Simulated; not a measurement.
# Relaxing random alloy of the hcp Co-W line, x = 0.0938 (64 atoms)

How does random alloy of the hcp Co-W line, x = 0.0938 (64 atoms) relax, and what do bonds and levels look like afterwards?

Calculated with an electronic-structure code; Kohn-Sham DFT, PBE, PAW (set soft_2), plane waves.

### 1. Starting point

The cell holds 64 atoms: 58 Co and 6 W. Cell: a = 10.069 Å, b = 10.069 Å, c = 8.224 Å, α = 90.0°, β = 90.0°, γ = 120.0°. It derives from Co (hcp Co-W) and W, repeated 4×4×2. Hcp Co-W: 64 atoms, 6 of 64 Co sites given to W at random, cell and internal coordinates interpolated linearly between the end members (Vegard's rule); not relaxed, displaced by a Gaussian of 0.02 Å. Lattice constants are starting values near those of PBE.

What the set-up can't give: The host structure and its lattice constant were typed by rule, without a check against the phase diagram. No spin–orbit coupling is included, so levels derived from the heavy atoms are approximate.

### 2. Single point at the start

The forces at the start show how far the geometry lies from a minimum of this functional.

input.yaml reads:

```yaml
crystal:
  lattice:
    - [10.06904, 0.0, 0.0]
    - [-5.03452, 8.72004, 0.0]
    - [0.0, 0.0, 8.22356]
  atoms:
    - { symbol: Co, position: [0.00252, 0.9986, 0.99872], spin: 1.7 }
    - { symbol: Co, position: [0.08219, 0.16865, 0.2444], spin: 1.7 }
    - { symbol: Co, position: [0.00259, 0.99825, 0.50078], spin: 1.7 }
    - { symbol: Co, position: [0.08451, 0.17002, 0.74499], spin: 1.7 }
    - { symbol: W, position: [0.99892, 0.24912, 0.00276] }
    - { symbol: Co, position: [0.08095, 0.41627, 0.24787], spin: 1.7 }
    - { symbol: Co, position: [0.00075, 0.25134, 0.49732], spin: 1.7 }
    - { symbol: Co, position: [0.08664, 0.41873, 0.75122], spin: 1.7 }
    - { symbol: Co, position: [0.00101, 0.49843, 0.9997], spin: 1.7 }
    - { symbol: W, position: [0.08117, 0.66605, 0.25129] }
    - { symbol: Co, position: [0.99817, 0.49909, 0.49833], spin: 1.7 }
    - { symbol: Co, position: [0.08088, 0.66513, 0.74997], spin: 1.7 }
    - { symbol: W, position: [0.99805, 0.75054, 0.00404] }
    - { symbol: Co, position: [0.08459, 0.91623, 0.24784], spin: 1.7 }
    - { symbol: Co, position: [0.00046, 0.75388, 0.50012], spin: 1.7 }
    - { symbol: Co, position: [0.08229, 0.9171, 0.75511], spin: 1.7 }
    - { symbol: Co, position: [0.25095, 0.00142, 0.00073], spin: 1.7 }
    - { symbol: Co, position: [0.33132, 0.16405, 0.24915], spin: 1.7 }
    - { symbol: Co, position: [0.25026, 0.00135, 0.50204], spin: 1.7 }
    - { symbol: Co, position: [0.33551, 0.16732, 0.75215], spin: 1.7 }
    - { symbol: Co, position: [0.24994, 0.25287, 0.00125], spin: 1.7 }
    - { symbol: Co, position: [0.3333, 0.41779, 0.24982], spin: 1.7 }
    - { symbol: Co, position: [0.25399, 0.25349, 0.50532], spin: 1.7 }
    - { symbol: Co, position: [0.3289, 0.41335, 0.74877], spin: 1.7 }
    - { symbol: Co, position: [0.25132, 0.50201, 0.00077], spin: 1.7 }
    - { symbol: Co, position: [0.32897, 0.66596, 0.25201], spin: 1.7 }
    - { symbol: Co, position: [0.25133, 0.50175, 0.49946], spin: 1.7 }
    - { symbol: Co, position: [0.33315, 0.66709, 0.751], spin: 1.7 }
    - { symbol: Co, position: [0.25053, 0.75027, 0.99837], spin: 1.7 }
    - { symbol: Co, position: [0.33422, 0.91695, 0.25275], spin: 1.7 }
    - { symbol: Co, position: [0.25259, 0.75042, 0.49909], spin: 1.7 }
    - { symbol: Co, position: [0.33255, 0.91764, 0.75019], spin: 1.7 }
    - { symbol: Co, position: [0.49937, 0.0001, 0.99849], spin: 1.7 }
    - { symbol: Co, position: [0.58421, 0.16564, 0.25298], spin: 1.7 }
    - { symbol: W, position: [0.50148, 0.00136, 0.49734] }
    - { symbol: Co, position: [0.58452, 0.16837, 0.74768], spin: 1.7 }
    - { symbol: Co, position: [0.49951, 0.25007, 0.99666], spin: 1.7 }
    - { symbol: Co, position: [0.58493, 0.41861, 0.24791], spin: 1.7 }
    - { symbol: Co, position: [0.49919, 0.24699, 0.49991], spin: 1.7 }
    - { symbol: Co, position: [0.58141, 0.41924, 0.75099], spin: 1.7 }
    - { symbol: Co, position: [0.49906, 0.49822, 0.0031], spin: 1.7 }
    - { symbol: Co, position: [0.58511, 0.66241, 0.25301], spin: 1.7 }
    - { symbol: Co, position: [0.50362, 0.50078, 0.49708], spin: 1.7 }
    - { symbol: Co, position: [0.58484, 0.66625, 0.74853], spin: 1.7 }
    - { symbol: Co, position: [0.49819, 0.75126, 0.00193], spin: 1.7 }
    - { symbol: Co, position: [0.58269, 0.91786, 0.24722], spin: 1.7 }
    - { symbol: Co, position: [0.50165, 0.75011, 0.49955], spin: 1.7 }
    - { symbol: Co, position: [0.58413, 0.91866, 0.75183], spin: 1.7 }
    - { symbol: Co, position: [0.75121, 0.00032, 0.00019], spin: 1.7 }
    - { symbol: Co, position: [0.83483, 0.1672, 0.25166], spin: 1.7 }
    - { symbol: W, position: [0.74659, 0.99442, 0.50253] }
    - { symbol: Co, position: [0.83818, 0.16768, 0.74976], spin: 1.7 }
    - { symbol: Co, position: [0.74959, 0.24973, 4.0e-05], spin: 1.7 }
    - { symbol: Co, position: [0.83051, 0.41548, 0.24758], spin: 1.7 }
    - { symbol: Co, position: [0.75015, 0.24932, 0.5012], spin: 1.7 }
    - { symbol: Co, position: [0.83412, 0.41893, 0.75052], spin: 1.7 }
    - { symbol: W, position: [0.75218, 0.49565, 0.99843] }
    - { symbol: Co, position: [0.83802, 0.67247, 0.2494], spin: 1.7 }
    - { symbol: Co, position: [0.74983, 0.49948, 0.50324], spin: 1.7 }
    - { symbol: Co, position: [0.83354, 0.66823, 0.74922], spin: 1.7 }
    - { symbol: Co, position: [0.74783, 0.75072, 0.00122], spin: 1.7 }
    - { symbol: Co, position: [0.83578, 0.91641, 0.2485], spin: 1.7 }
    - { symbol: Co, position: [0.75139, 0.75055, 0.50068], spin: 1.7 }
    - { symbol: Co, position: [0.83452, 0.91933, 0.7509], spin: 1.7 }
magnetization:
  spin_polarized: true
kpoints:
  mp_grid: { grid: [2, 2, 2] }
hamiltonian:
  xc: pbe
scf:
  occupations: { method: fermi_dirac, width: 0.1 }
  lower_state_search: "off"
output:
  forces: true
```

Run with:

```bash
dft run input.yaml --threads 6 --pin off --max-ram 102400MiB --backend cuda --events-out ev --progress --plain --runs-dir out
```

Numbers of over 12 decimals in the logs are rounded to 6 here.

Output:

```text
Engine: dft, x86_64-unknown-linux-gnu
Pseudopotentials: kind: paw
Pseudopotential: Co, paw, valence charge 17, recommended cutoff 420 eV (normal), Co.paw
Pseudopotential: W, paw, valence charge 14, recommended cutoff 420 eV (normal), W.paw
[... 5 lines on functional and potentials left out ...]
device memory: the entry about to start is reckoned to put 21.9 GiB on a device that reports 37.5 GiB free
GPU FFT provider: cuFFT
GPU libraries: cuBLAS 13.8.2, cuFFT 12.4.0, cuSOLVER 12.3.4
Crystal: 64 atoms, lattice volume = 722.049 Å³
Basis set: ecut = 420 eV, 14187 PW (Γ), exchange–correlation on 144×144×120 points (8 copies of the dense FFT grid, shifted against one another)
Bands: 702, of which v1, the nominal top of the filled ones, is band 535 counted from 1 (534 counted from 0)
Symmetry: 1 space group operations
Space group: P1 (ITA 1), of the structure as read, at distance tolerance 9.0e-5 Å
Magnetic group: BNS 1.1 (UNI 1), of the structure as read, at distance tolerance 9.0e-5 Å
k-points: 8
[... 5 lines on functional and potentials left out ...]
Initial density: superposition of atomic densities (chi_scale 0.1, normalization cell, long waves kept (reshape's long-wave potential 0.22 eV rms))
Starting moments: Σ|m| = 98.6 μB on 58 of 64 sites
Initial wavefunctions: pseudopotential atomic-orbital guess
GPU buffer pool allocated for 311040 grid points (all kernels)
GPU transforms: local potential and band sums: pruned to the plane-wave sphere, on 72×72×60
Functional: x = pbe(κ = 0.804, μ = 0.219515), c = pbe(β = 0.066725)
SCF iter   1: F=—  HF=-359656.854906 eV  |F-HF|=—  |Δ(HF+E_count)|=         —  Δρ=1.22e-1 (↑6.27e-2 ↓1.22e-1)  dr2=6.83e2  dr2_m=1.29e1  M=70.649 μB ∫|m|=76.016 μB  β_m=0.30  ethr=3.10e-3  ⟨swp⟩=4.0  Hψ=32654  notcnv=0  defer=914
preconditioner: auto → Kerker (q_TF=auto, 2.913 Å⁻¹)  [metal: Δε(μ)=0.001 eV  Ē_g=8.041 eV  σ=0.100 eV  W_gap=0.00  n_scr=282 (ndim 8)  ℏωp=32.6 eV  f_vac=0.000  D(μ)=72.59/eV (n_scr^D=910)]
spin=Collinear: Kerker preconditioning applied to the charge; magnetization (m = ρ↑ − ρ↓) channel mixes plain (no charge-response kernel on spin).
SCF iter   2: F=—  HF=-359643.494455 eV  |F-HF|=—  |Δ(HF+E_count)|=    1.34e1  Δρ=1.68e-1 (↑8.82e-2 ↓1.68e-1)  dr2=4.46e2  dr2_m=2.03e1  M=68.377 μB ∫|m|=74.852 μB  β_m=0.30  ethr=3.10e-3  ⟨swp⟩=2.6  Hψ=22801  notcnv=0  defer=1540
SCF iter   3: F=—  HF=-359633.940239 eV  |F-HF|=—  |Δ(HF+E_count)|=    9.55e0  Δρ=1.12e-1 (↑6.16e-2 ↓1.12e-1)  dr2=4.24e2  dr2_m=6.83e0  M=69.756 μB ∫|m|=77.496 μB  β_m=0.30  ethr=3.10e-3  ⟨swp⟩=3.2  Hψ=23393  notcnv=0  defer=1488
SCF iter   4: F=—  HF=-359622.552062 eV  |F-HF|=—  |Δ(HF+E_count)|=    1.14e1  Δρ=3.86e-2 (↑3.10e-2 ↓3.86e-2)  dr2=3.60e1  dr2_m=2.08e0  M=73.159 μB ∫|m|=81.613 μB  β_m=0.30  ethr=3.10e-3  ⟨swp⟩=3.2  Hψ=17075  notcnv=0  defer=1444
SCF iter   5: F=—  HF=-359623.198049 eV  |F-HF|=—  |Δ(HF+E_count)|=   6.46e-1  Δρ=5.54e-2 (↑2.82e-2 ↓5.54e-2)  dr2=4.26e1  dr2_m=3.02e0  M=74.380 μB ∫|m|=83.280 μB  β_m=0.30  ethr=3.10e-3  ⟨swp⟩=2.9  Hψ=20853  notcnv=0  defer=1423
SCF iter   6: F=—  HF=-359621.926210 eV  |F-HF|=—  |Δ(HF+E_count)|=    1.27e0  Δρ=2.20e-2 (↑1.48e-2 ↓2.20e-2)  dr2=2.66e0  dr2_m=1.74e0  M=74.620 μB ∫|m|=84.218 μB  β_m=0.30  ethr=3.10e-3  ⟨swp⟩=2.1  Hψ=10823  notcnv=0  defer=1417
SCF iter   7: F=—  HF=-359622.131180 eV  |F-HF|=—  |Δ(HF+E_count)|=   2.05e-1  Δρ=2.17e-2 (↑1.34e-2 ↓2.17e-2)  dr2=2.95e0  dr2_m=1.41e0  M=74.747 μB ∫|m|=84.820 μB  β_m=0.30  ethr=2.49e-4  ⟨swp⟩=2.2  Hψ=20743  notcnv=0  defer=1407
SCF iter   8: F=—  HF=-359622.176285 eV  |F-HF|=—  |Δ(HF+E_count)|=   4.51e-2  Δρ=1.36e-2 (↑1.36e-2 ↓1.16e-2)  dr2=7.60e-1  dr2_m=8.94e-1  M=74.619 μB ∫|m|=85.154 μB  β_m=0.30  ethr=2.49e-4  ⟨swp⟩=2.0  Hψ=10460  notcnv=0  defer=1407
SCF iter   9: F=—  HF=-359622.263292 eV  |F-HF|=—  |Δ(HF+E_count)|=   8.70e-2  Δρ=1.37e-2 (↑1.06e-2 ↓1.37e-2)  dr2=5.21e-1  dr2_m=8.67e-1  M=74.802 μB ∫|m|=85.641 μB  β_m=0.30  ethr=7.10e-5  ⟨swp⟩=1.5  Hψ=10293  notcnv=0  defer=1407
SCF iter  10: F=—  HF=-359622.336003 eV  |F-HF|=—  |Δ(HF+E_count)|=   7.27e-2  Δρ=1.16e-2 (↑8.55e-3 ↓1.16e-2)  dr2=2.79e-1  dr2_m=6.48e-1  M=74.928 μB ∫|m|=86.017 μB  β_m=0.30  ethr=4.87e-5  ⟨swp⟩=1.0  Hψ=9825  notcnv=0  defer=1407
[...]
spin-set hold released at iteration 11 (site moments contracting): the magnetisation degrees of freedom join the quasi-Newton model from the next iteration; the mixer history was flushed
[...]
SCF iter  33: F=—  HF=-359622.448680 eV  |F-HF|=—  |Δ(HF+E_count)|=   9.48e-7  Δρ=3.80e-5 (↑1.65e-5 ↓3.80e-5)  dr2=1.69e-5  dr2_m=1.99e-6  M=75.303 μB ∫|m|=87.445 μB  β_m=0.26  ethr=4.62e-9  ⟨swp⟩=1.0  Hψ=9828  notcnv=0  defer=1404
SCF iter  34: F=—  HF=-359622.448681 eV  |F-HF|=—  |Δ(HF+E_count)|=   8.65e-7  Δρ=3.51e-5 (↑1.51e-5 ↓3.51e-5)  dr2=1.84e-5  dr2_m=1.15e-6  M=75.303 μB ∫|m|=87.444 μB  β_m=0.21  ethr=1.58e-9  ⟨swp⟩=1.0  Hψ=9828  notcnv=0  defer=1404
SCF iter  35: F=—  HF=-359622.448680 eV  |F-HF|=—  |Δ(HF+E_count)|=   2.27e-7  Δρ=2.64e-5 (↑1.82e-5 ↓2.64e-5)  dr2=1.12e-5  dr2_m=4.47e-7  M=75.303 μB ∫|m|=87.444 μB  β_m=0.16  ethr=1.58e-9  ⟨swp⟩=1.2  Hψ=9923  notcnv=0  defer=1404
SCF iter  36: F=—  HF=-359622.448680 eV  |F-HF|=—  |Δ(HF+E_count)|=   3.09e-7  Δρ=8.96e-6 (↑5.77e-6 ↓8.96e-6)  dr2=7.54e-7  dr2_m=2.71e-7  M=75.303 μB ∫|m|=87.443 μB  β_m=0.21  ethr=1.05e-9  ⟨swp⟩=1.0  Hψ=9828  notcnv=0  defer=1404
SCF iter  37: F=—  HF=-359622.448680 eV  |F-HF|=—  |Δ(HF+E_count)|=   2.31e-7  Δρ=8.29e-6 (↑7.72e-6 ↓8.29e-6)  dr2=9.14e-7  dr2_m=8.43e-8  M=75.303 μB ∫|m|=87.443 μB  β_m=0.21  ethr=7.05e-11  ⟨swp⟩=2.0  Hψ=13557  notcnv=0  defer=1404
SCF iter  38: F=—  HF=-359622.448680 eV  |F-HF|=—  |Δ(HF+E_count)|=   1.73e-7  Δρ=6.44e-6 (↑4.22e-6 ↓6.44e-6)  dr2=3.77e-7  dr2_m=9.32e-8  M=75.304 μB ∫|m|=87.444 μB  β_m=0.26  ethr=7.05e-11  ⟨swp⟩=2.0  Hψ=18369  notcnv=0  defer=1404
SCF iter  39: F=—  HF=-359622.448680 eV  |F-HF|=—  |Δ(HF+E_count)|=   5.29e-8  Δρ=7.47e-6 (↑4.34e-6 ↓7.47e-6)  dr2=7.99e-7  dr2_m=6.79e-8  M=75.304 μB ∫|m|=87.444 μB  β_m=0.23  ethr=3.52e-11  ⟨swp⟩=1.0  Hψ=9828  notcnv=0  defer=1404
SCF iter  40: F=—  HF=-359622.448680 eV  |F-HF|=—  |Δ(HF+E_count)|=   1.64e-8  Δρ=5.54e-6 (↑3.38e-6 ↓5.54e-6)  dr2=5.24e-7  dr2_m=3.35e-8  M=75.304 μB ∫|m|=87.444 μB  β_m=0.19  ethr=3.52e-11  ⟨swp⟩=2.0  Hψ=17927  notcnv=0  defer=1404
SCF iter  41: F=—  HF=-359622.448680 eV  |F-HF|=—  |Δ(HF+E_count)|=   1.59e-8  Δρ=3.56e-6 (↑2.24e-6 ↓3.56e-6)  dr2=1.30e-7  dr2_m=2.72e-8  M=75.304 μB ∫|m|=87.444 μB  β_m=0.17  ethr=3.52e-11  ⟨swp⟩=1.3  Hψ=9897  notcnv=0  defer=1404
SCF iter  42: F=-359622.448680 eV  HF=-359622.448680 eV  |F-HF|=5.81e-8  |Δ(HF+E_count)|=  5.24e-10  Δρ=1.86e-6 (↑1.54e-6 ↓1.86e-6)  dr2=6.40e-8  dr2_m=1.40e-8  M=75.304 μB ∫|m|=87.444 μB  ethr=9.35e-12  ⟨swp⟩=2.0  Hψ=19971  notcnv=0
SCF 1 converged in 42 iterations: F = -359622.448680 eV  dr2 = 6.40e-8
  greatest PAW one-centre occupation: 1.001 electrons in one spin orbital (limit 2), on the Co atom at site 42 (counted from 0), in its partial waves of l = 1
SCF converged after 42 iterations
Magnetization: 75.3038 μB (572.6519 up, 497.3481 down)
Absolute magnetization: 87.4694 μB (∫|ρ↑−ρ↓|, with the PAW one-centre terms)
Spin contamination: 2.0677 ħ² per cell (⟨S²⟩ above its minimum at these occupations)
Per-site moments (μB) at R_I (Å): [(1.262038, 1.009663), (1.392713, 1.009370), (1.509903, 1.010593), (1.464632, 1.012955), (-0.318327, 1.009370), [...]
Free energy (F): -359622.448680 eV
Harris-Foulkes:  -359622.448680 eV  (|F-HF|=5.81e-8)
Internal energy: -359620.124887 eV  (E = F + TS)
E sigma→0 (E₀):  -359621.286784 eV
Entropy (-TS):   -2.323793 eV (-36.309 meV/atom)
Fermi energy:    19.221677 eV
--- Per-component energies (eV) ---
  E_band       = -14366.600446
  E_kinetic    = 29049.900899
  E_local      = -170629.100183  (includes V_loc(G=0)·N_el)
  E_nonlocal   = 26332.129749
  E_hartree    = 71654.978722
  E_xc         = -10833.295540
  E_vxc        = -13346.301494  (∫ρ·V_xc dr)
  E_paw        = -139249.051339  (= ΣΔE_a)
  E_vpaw       = -29083.200593  (= ΣTr[D̂ρ^β])
  E_aug_tail   = 0.004411  (compensation charges beyond the density's cutoff)
  E_ewald      = -165945.691607
  E_smearing   = -2.323793  (= −TS)
  E_closure    = -0.000000  (closes the sum)
  Σ components = -359622.448680   (vs F -359622.448680, Δ=0.00e0)
--- Forces (eV/Å), atoms counted from 1 ---
  atom   1  Co    -0.46216352     0.54078082     0.03871853
  atom   2  Co     0.59764099    -0.39771789     0.86726677
  atom   3  Co     0.15756147     0.24719992    -0.07608008
  atom   4  Co     0.28033523    -0.42404860    -0.09104759
  atom   5  W      0.08436582     0.09986753    -0.36114203
  atom   6  Co     0.50953740    -0.13659696     0.53458148
  atom   7  Co     0.32191555     0.34724826     0.11187221
  atom   8  Co    -0.17456949     0.22942906    -0.46502608
  atom   9  Co     0.29217032    -0.14293443    -0.35471916
  atom  10  W      1.05746308    -0.65956169     1.62530123
  atom  11  Co     0.07966905    -0.23407742     0.51082510
  atom  12  Co     0.34117366    -0.01666305    -0.37169927
  atom  13  W      0.38400173     2.04163654    -2.23941779
  atom  14  Co    -0.19753300     1.20196527     0.71235244
[...]
atom  63  Co     0.26498049    -0.57964856    -0.04001385
  atom  64  Co     0.46832261    -0.35081294     0.51974139
  max |Σ_I F_I| component: 1.02e-5 eV/Å
```

The job ended after 18 s (1 × NVIDIA H100 80GB HBM3 with 6 threads of AMD EPYC 7R13 (Zen 3), shared host; peak memory 1.5 GiB).

In the SCF lines HF is the Harris–Foulkes energy and dr2 the Hartree energy of the density residual, in eV; the loop may stop once dr2 is under the threshold and the program's other checks hold. Hψ counts applications of the Hamiltonian.

That memory is the host's; the program planned up to 21.9 GiB on the GPU.

Numbers from this run:

```
free energy            : -359622.4487 eV
free energy per atom   : -5619.1008 eV/atom
SCF cycles             : 42
r.m.s. force component : 0.5337 eV/Å
longest force          : 3.055 eV/Å
Fermi energy           : 19.22 eV
total moment           : 75.3 μB
absolute moment        : 87.47 μB
```

The r.m.s. force component of 0.53 eV/Å sets the starting point.

Length of the force by element:

```
element  coordination  atoms  mean length of the force (eV/Å)  spread  least  most
     Co           all     58                            0.629   0.293  0.117  1.42
      W           all      6                             1.95   0.813  0.384  3.05
```

[end of part 1 of 4]

[Logs are printed without paths, hosts, clocks, repeated set-up lines and the standing remarks that a program may print on its own settings, such as how far it seeks lower states.]

[Hosts, paths, dates, database ids (printed as entryN), source tags and the programs' standing remarks are cut or masked in the printed files.]
